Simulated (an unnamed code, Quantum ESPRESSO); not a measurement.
# graphene, 3×3 cell, one C replaced by Si: simulated STM images, part 3 of 4

What would a tunnelling microscope show on graphene, 3×3 cell, one C replaced by Si at either bias?

Quantum ESPRESSO 7.5; plane-wave DFT, LDA, GBRV ultrasoft pseudopotentials; geometry and cross-check by the unnamed code with PAW datasets.

So far. Step 2 (Relaxation with the unnamed code): The relaxation lowers the energy by 343 meV an atom. Step 4 (Potential by pp.x): The vacuum is flat to 0.1 meV/Å, so its level is well defined. Inside the slab the curve depends on the local part of the pseudopotentials; only the vacuum level has a meaning of its own.

## Step 5: Non-self-consistent run on a denser mesh

An energy window needs more k-points and empty bands than the ground state, and tightly converged tails in the vacuum.

File nscf.in:

```
&control
  prefix = 'nscf'
  outdir = './out'
  pseudo_dir = './pseudo'
  calculation = 'nscf'
/
&system
  ibrav = 0
  nat = 18
  ntyp = 2
  ecutwfc = 40
  ecutrho = 200
  occupations = 'smearing'
  smearing = 'gaussian'
  degauss = 0.01
  nbnd = 52
/
&electrons
  conv_thr = 1e-09
  mixing_beta = 0.4
  electron_maxstep = 120
  mixing_mode = 'local-TF'
  diago_full_acc = .true.
/
ATOMIC_SPECIES
  Si  28.0850  si_lda_v1.uspp.F.UPF
  C   12.0110  c_lda_v1.2.uspp.F.UPF
CELL_PARAMETERS angstrom
  7.40099999999502 0.00000000000000 0.00000000000000
  -3.70049999999751 6.40945401340432 0.00000000000000
  0.00000000000000 0.00000000000000 15.00000000000000
ATOMIC_POSITIONS crystal
  Si  0.222222222222 0.111111111111 0.500000000000
  C   0.222098165646 0.451827964784 0.500000000000
  C   0.222098165646 0.770270200862 0.500000000000
  C   0.563063132471 0.111235167688 0.500000000000
  C   0.563063132471 0.451827964784 0.500000000000
  C   0.555555555556 0.777777777778 0.500000000000
  C   0.881505368550 0.111235167688 0.500000000000
  C   0.888888888889 0.444444444444 0.500000000000
  C   0.881505368550 0.770270200862 0.500000000000
  C   0.094678796172 0.238654537162 0.500000000000
  C   0.110636602142 0.555318301071 0.500000000000
  C   0.094678796172 0.856024259010 0.500000000000
  C   0.477309074323 0.238654537162 0.500000000000
  C   0.445094449592 0.556855565852 0.500000000000
  C   0.445094449592 0.888238883741 0.500000000000
  C   0.778015032263 0.222696731192 0.500000000000
  C   0.778015032263 0.555318301071 0.500000000000
  C   0.776477767482 0.888238883741 0.500000000000
K_POINTS automatic
  7 7 1 0 0 0
```

The run is started by

```bash
> cp -r out/scf.save out/nscf.save
> cp out/scf.xml out/nscf.xml
> OMP_NUM_THREADS=1 mpirun -n 2 pw.x -nk 1 -in nscf.in > nscf.out
```

Output:

```text
[banner, memory and clock lines left out]
Program PWSCF v.7.5 starts
[citation notice left out]

[...]
Message from routine setup:
[...]
bravais-lattice index     =            0
     lattice parameter (alat)  =      13.9859  a.u.
     unit-cell volume          =    4801.7473 (a.u.)^3
     number of atoms/cell      =           18
     number of atomic types    =            2
     number of electrons       =        72.00
     number of Kohn-Sham states=           52
     kinetic-energy cutoff     =      40.0000  Ry
     charge density cutoff     =     200.0000  Ry
     Exchange-correlation= SLA  PZ   NOGX NOGC
                           (   1   1   0   0   0   0   0)

[...]
PseudoPot. # 1 for Si read from file:
     ./pseudo/si_lda_v1.uspp.F.UPF
     Pseudo is Ultrasoft + core correction, Zval =  4.0
     Generated by new atomic code, or converted to UPF format
     Using radial grid of  899 points,  6 beta functions with:
                l(1) =   0
                l(2) =   0
                l(3) =   1
                l(4) =   1
                l(5) =   2
                l(6) =   2
     Q(r) pseudized with  8 coefficients,  rinner =    0.900   0.900   0.900
                                                       0.900   0.900

     PseudoPot. # 2 for C  read from file:
     ./pseudo/c_lda_v1.2.uspp.F.UPF
     Pseudo is Ultrasoft + core correction, Zval =  4.0
     Generated by new atomic code, or converted to UPF format
     Using radial grid of  721 points,  4 beta functions with:
                l(1) =   0
                l(2) =   0
                l(3) =   1
                l(4) =   1
     Q(r) pseudized with  8 coefficients,  rinner =    1.100   1.100   1.100

     atomic species   valence    mass     pseudopotential
     Si                4.00    28.08500     Si( 1.00)
     C                 4.00    12.01100     C ( 1.00)

     12 Sym. Ops. (no inversion) found ( 8 have fractional translation)

[...]
number of k points=     8  Gaussian smearing, width (Ry)=  0.0100
[...]
Dense  grid:   229543 G-vectors     FFT dimensions: (  72,  72, 128)

     Smooth grid:   164035 G-vectors     FFT dimensions: (  60,  60, 120)

     The potential is recalculated from file :
     ./out/nscf.save/charge-density

     negative rho (up, down):  1.732E-03 0.000E+00
     Starting wfcs are   72 randomized atomic wfcs

     Band Structure Calculation
     Davidson diagonalization with overlap
     c_bands:  1 eigenvalues not converged
     c_bands:  1 eigenvalues not converged

     ethr =  1.39E-12,  avg # of iterations = 88.8

     End of band structure calculation

          k = 0.0000 0.0000 0.0000 ( 20475 PWs)   bands (ev):

   -21.1985 -19.0032 -19.0032 -18.7040 -18.5233 -18.5233 -17.1856 -14.7038
   -14.2053 -14.2053 -13.3599 -12.4931 -12.4931 -11.8140 -11.8140 -11.3748
   -10.6570 -10.6570  -9.5406  -9.2710  -8.1771  -7.8897  -7.8897  -7.6215
    -6.8673  -6.8673  -6.5225  -6.5225  -6.4958  -6.4330  -6.4330  -5.4092
    -3.8506  -3.8506  -1.9261  -1.8348  -1.8348  -1.0248   1.2429   2.3217
     2.6593   2.9286   3.1507   3.1507   3.2229   3.2229   3.6239   3.7225
     4.7493   4.7821   4.7821   4.9446

          k = 0.0000 0.1650 0.0000 ( 20489 PWs)   bands (ev):

   -21.1499 -19.4174 -19.1416 -18.6956 -18.2883 -18.1483 -16.9774 -15.1742
   -14.5336 -13.9445 -13.4465 -12.5498 -12.2667 -11.9990 -11.9477 -11.2474
   -10.4100 -10.4043  -9.4791  -8.8108  -8.3225  -8.0653  -8.0416  -7.5723
    -7.3711  -7.0824  -6.6779  -6.5945  -6.4131  -6.1986  -5.9391  -5.1562
    -4.0574  -3.9284  -2.6877  -2.2396  -1.0971  -0.6477   1.3127   1.8457
     2.3558   2.4891   2.7153   2.7283   3.5234   3.8271   3.8369   4.2292
     4.4605   4.4927   4.8364   4.9713

[...]
the Fermi energy is    -1.8188 ev
     (compare with:    -1.8188 eV, computed in scf)

[...]
```

## Step 6: Image for the window -1 to 0 eV

plot_num = 10 sums |ψ|² between emin and emax. In the Tersoff-Hamann picture the current is taken as proportional to this sum, best at low bias; filled states show at negative sample bias.

File ildos0.in:

```
&inputpp
  prefix = 'nscf'
  outdir = './out'
  filplot = 'ildos0.dat'
  plot_num = 10
  emin = -2.8188
  emax = -1.8188
/
```

The run is started by

```bash
> OMP_NUM_THREADS=1 mpirun -n 2 pp.x -in ildos0.in > ildos0.out
```

Output:

```text
[banner, memory and clock lines left out]
Program POST-PROC v.7.5 starts

          URL

     ./out/nscf.save/

     IMPORTANT: XC functional enforced from input :
     Exchange-correlation= PZ
                           (   1   1   0   0   0   0   0)
     Any further DFT definition will be discarded
     Please, verify this is what you really want

     negative rho (up, down):  1.732E-03 0.000E+00

     Calling punch_plot, plot_num =  10
     Writing data to file  ildos0.dat
     Message from routine chdens:
     namelist plot not found or invalid, exiting
```

Read from the output:

| Item | Value |
| --- | --- |
| corrugation, -1 to 0 eV, current set at 2.5 Å | 1.491 Å |
| decay constant κ of the states from -1 to 0 eV (the density falls as exp(−2κz)) | 1.597 Å⁻¹ |

Window -1 to 0 eV. Planar mean of the window's density against height over the top atom:

| height over the top atom (Å) | planar mean of the window's density (e/Å³) |
| --- | --- |
| 1.50 | 0.00100 |
| 1.70 | 5.3e-4 |
| 1.90 | 2.7e-4 |
| 2.10 | 1.4e-4 |
| 2.30 | 7.1e-5 |
| 2.50 | 3.6e-5 |
| 2.70 | 1.8e-5 |
| 2.90 | 9.4e-6 |
| 3.10 | 5.0e-6 |
| 3.30 | 2.6e-6 |
| 3.50 | 1.4e-6 |
| 3.70 | 7.3e-7 |
| 3.90 | 4.0e-7 |
| 4.10 | 2.5e-7 |
| 4.30 | 1.7e-7 |
| 4.50 | 9.4e-8 |
| 4.70 | 3.8e-8 |
| 4.90 | 1.8e-9 |

Density over a1 and a2. Window -1 to 0 eV about the Fermi level; constant height, 2.5 Å over the top atom.

Ten even steps from '0' (0.04 × 1e-4 e/Å³) to '9' (1.94 × 1e-4 e/Å³), each cell a mean:
```
123456654311000112211000001112111000
123444432100011222211000011222211000
123333221000112222110000112222111001
112221110011112211100000112221110001
111111000111111110000000111111110001
000000000000000000000000000000000000
000000110000000000110000000000110000
000011110000000111111000000011110000
000111110000011222211000000111110000
011111110000112222211000011111110000
111111110011112222111000111111110000
111111000111111111111000111111000000
000000000000000000000000000000000000
000000111000000001110000000000000000
000011111111111111111000000001110000
001122333333333332211000000111110000
012234455555555433211000001111110000
122345677887765432110000111111110001
123457899998764321110001111111100001
123467999987543211001000000000010001
123567898764321000111000000001110000
123567776542100001111000000011111000
```
Columns: a1 from 0 to 0.972; rows upwards: a2 from 0 to 0.972.

Tip height over the top atom over a1 and a2. Window -1 to 0 eV about the Fermi level; constant current, set by the mean density at 2.5 Å.

Ten even steps from '0' (1.67 Å) to '9' (3.05 Å), each cell a mean:
```
567888888764334566665432245566655433
567888876644455666665433456666655434
667777765444566666654444566666655445
566666555555566665544445566666555555
555555555555555554444444555555555555
333444555544444444444444344445555444
012345555432123344554432123445554432
023455554421134555655432123455554421
345555554433455666665443345555554432
455565554445566666665544455565554444
555555555555566666655555555555554445
555555555555555555555555555555554455
444444555544444444555444444444444444
112344555543333445555433212344554432
013455666655555666655431013455554421
245567777777777777665432234555554432
456778888888888877665434455565554434
567788999999998877655444555555554445
667889999999988776555555555555555555
667899999999887655555554444445555545
567899999998765444555543323445555444
567899999887543445555442123455555433
```
Columns: a1 from 0 to 0.972; rows upwards: a2 from 0 to 0.972.

Density of the states in the window in the ca plane at fractional y = 0.111, with atoms of Si and C within 0.2 Å of it.

Ten steps, logarithmic in the rise over the least value, from '0' (0.00 × 1e-2 Å⁻³) to '9' (3.16 × 1e-2 Å⁻³), each cell a mean:
```
000000000000000013566466421000000000000000
000000000000000124689797531000000000000000
000000000000000124689898531000000000000000
000000000000000024576477531000000000000000
000000000000000013565366421000000000000000
000000000000000013565366421000000000000000
000000000000000013565366421000000000000000
000000000000000124688687531000000000000000
000000000000000124689898531000000000000000
000000000000000013677687521000000000000000
000000000000000013565255421000000000000000
000000000000000123564255431000000000000000
000000000000000124564256532100000000000000
000000000000001235675267643100000000000000
000000000000001245775667653210000000000000
000000000000001246776867653210000000000000
000000000000001235675267643100000000000000
000000000000001235665266542100000000000000
000000000000000124564256532100000000000000
000000000000000123554255421000000000000000
```
Columns run along c (15.0 Å), rows up along a (7.4 Å). Atoms in or near the plane, at fractional coordinates: Si at (0.50, 0.22), C at (0.50, 0.56), C at (0.50, 0.88).

Shared out to the nearest atoms, the density of the states in the window has 95 % on C; its largest share on one atom is 8 % (C18), and it takes 13 of the 18 atoms to pass 80 %.

## Step 7: States from 0 to 1 eV

File ildos1.in:

```
&inputpp
  prefix = 'nscf'
  outdir = './out'
  filplot = 'ildos1.dat'
  plot_num = 10
  emin = -1.8188
  emax = -0.8188
/
```

The run is started by

```bash
> OMP_NUM_THREADS=1 mpirun -n 2 pp.x -in ildos1.in > ildos1.out
```

Numbers from this step:

```
decay constant κ of the states from 0 to 1 eV (the density falls as exp(−2κz)) : 1.408 Å⁻¹
```

Window 0 to 1 eV. Table of planar mean of the window's density by height over the top atom:

| height over the top atom (Å) | planar mean of the window's density (e/Å³) |
| --- | --- |
| 1.50 | 3.1e-4 |
| 1.70 | 1.6e-4 |
| 1.90 | 8.2e-5 |
| 2.10 | 4.2e-5 |
| 2.30 | 2.1e-5 |
| 2.50 | 1.1e-5 |
| 2.70 | 5.8e-6 |
| 2.90 | 3.1e-6 |
| 3.10 | 1.7e-6 |
| 3.30 | 9.9e-7 |
| 3.50 | 5.7e-7 |
| 3.70 | 3.4e-7 |
| 3.90 | 2.1e-7 |
| 4.10 | 1.4e-7 |
| 4.30 | 9.4e-8 |
| 4.50 | 6.1e-8 |
| 4.70 | 3.5e-8 |
| 4.90 | 1.8e-8 |

Density over a1 and a2. Window 0 to 1 eV about the Fermi level; constant height, 2.5 Å over the top atom.

Ten even steps from '0' (0.09 × 1e-5 e/Å³) to '9' (5.41 × 1e-5 e/Å³), each cell a mean:
```
123556654321000011111000001111110000
223444433210000111111000011111110001
223333222111111121111000111221111111
111112222111111111110001111111111111
110111122211111111000001111111122211
000011121111000000000000000111121110
000011111000000001111000000001111100
000111110000000111111000000001111000
001111000000011111111100000011111000
111111100111111121111111001111111101
111111111111111111111111111111111111
111111122211100011122211111111111111
000011122111000011122111000011111111
000011122110000111211100000011111100
000011222221112222211000000011111000
000122333333333332210000000111111000
011234455666555432211000111111111100
122345678887765432211111111111111111
223457899998764332212211110001112211
223567999987543221122211000001122211
123568898765321111111110000011111111
123567777543110011111100000111111000
```
Columns: a1 from 0 to 0.972; rows upwards: a2 from 0 to 0.972.

## Step 8: States from -0.4 to 0.4 eV

File ildos2.in:

```
&inputpp
  prefix = 'nscf'
  outdir = './out'
  filplot = 'ildos2.dat'
  plot_num = 10
  emin = -2.2188
  emax = -1.4188
/
```

The run is started by

```bash
> OMP_NUM_THREADS=1 mpirun -n 2 pp.x -in ildos2.in > ildos2.out
```

Numbers from this step:

```
decay constant κ of the states from -0.4 to 0.4 eV (the density falls as exp(−2κz)) : 1.984 Å⁻¹
```

Window -0.4 to 0.4 eV. Planar mean of the window's density against height over the top atom:

| height over the top atom (Å) | planar mean of the window's density (e/Å³) |
| --- | --- |
| 1.50 | 1.2e-4 |
| 1.70 | 6.2e-5 |
| 1.90 | 3.0e-5 |
| 2.10 | 1.5e-5 |
| 2.30 | 6.8e-6 |
| 2.50 | 3.2e-6 |
| 2.70 | 1.5e-6 |
| 2.90 | 6.8e-7 |
| 3.10 | 3.2e-7 |
| 3.30 | 1.5e-7 |
| 3.50 | 6.3e-8 |
| 3.70 | 2.7e-8 |
| 3.90 | 1.0e-8 |
| 4.10 | 7.2e-9 |
| 4.30 | 6.3e-9 |
| 4.50 | 3.6e-9 |
| 4.70 | 5.4e-10 |
| 4.90 | -2.1e-9 |

Density over a1 and a2. Window -0.4 to 0.4 eV about the Fermi level; constant height, 2.5 Å over the top atom.

Values in units of 1e-6 e/Å³, 12 rows by 16 columns, each cell a mean:
```
2.0 4.1 5.1 3.8 1.7 1.5 3.8 6.3 5.6 2.5 0.9 2.8 6.0 6.1 3.5 1.4
5.0 6.1 5.9 4.6 3.7 4.8 6.5 6.5 3.6 1.1 1.9 5.0 7.0 6.0 4.2 3.8
3.5 3.5 4.1 4.6 4.4 4.3 3.8 2.4 0.7 0.4 1.8 3.4 4.4 4.6 4.6 4.1
0.7 2.0 3.8 3.8 2.0 0.8 0.9 1.7 2.0 1.4 0.6 0.8 2.4 4.0 3.6 1.7
1.3 3.7 4.7 3.0 1.2 1.7 3.9 5.8 5.1 2.8 1.1 1.7 3.9 4.6 2.6 0.5
2.8 4.8 4.8 3.7 3.6 5.0 6.5 6.9 5.6 3.9 3.4 4.3 4.9 3.4 1.2 0.8
2.1 3.1 3.9 4.5 4.4 3.9 3.7 4.1 4.6 4.4 3.6 2.9 2.0 0.8 0.2 0.8
0.5 2.1 4.1 4.4 2.4 0.8 1.4 3.6 4.6 3.2 1.1 0.4 0.9 1.4 1.1 0.4
2.0 4.4 5.8 4.1 1.2 0.9 3.4 5.7 4.9 2.4 1.3 2.2 3.9 4.0 2.6 1.3
4.9 6.0 5.0 2.3 0.7 2.5 5.2 6.2 4.9 3.7 3.7 4.5 4.9 4.6 3.8 3.7
3.6 2.8 1.5 0.3 0.6 2.0 3.3 4.0 4.6 4.4 3.3 2.4 2.8 4.0 4.6 4.2
0.5 0.8 1.6 1.6 0.8 0.4 1.4 3.6 5.0 3.5 1.0 0.6 3.0 4.9 4.0 1.7
```
Columns: a1 from 0 to 0.972; rows upwards: a2 from 0 to 0.972.

(Part 3 of 4 ends here.)

[Logs are printed without paths, hosts, clocks, repeated set-up lines and the standing remarks that a program may print on its own settings, such as how far it seeks lower states.]

[Hosts, paths, dates, database ids (printed as entryN), source tags and the programs' standing remarks are cut or masked in the printed files.]

[Maps of the electrostatic potential energy from the unnamed code leave out the sawtooth potential of an applied field or a dipole correction, so their vacuum need not be flat; planar profiles and work functions include it.]
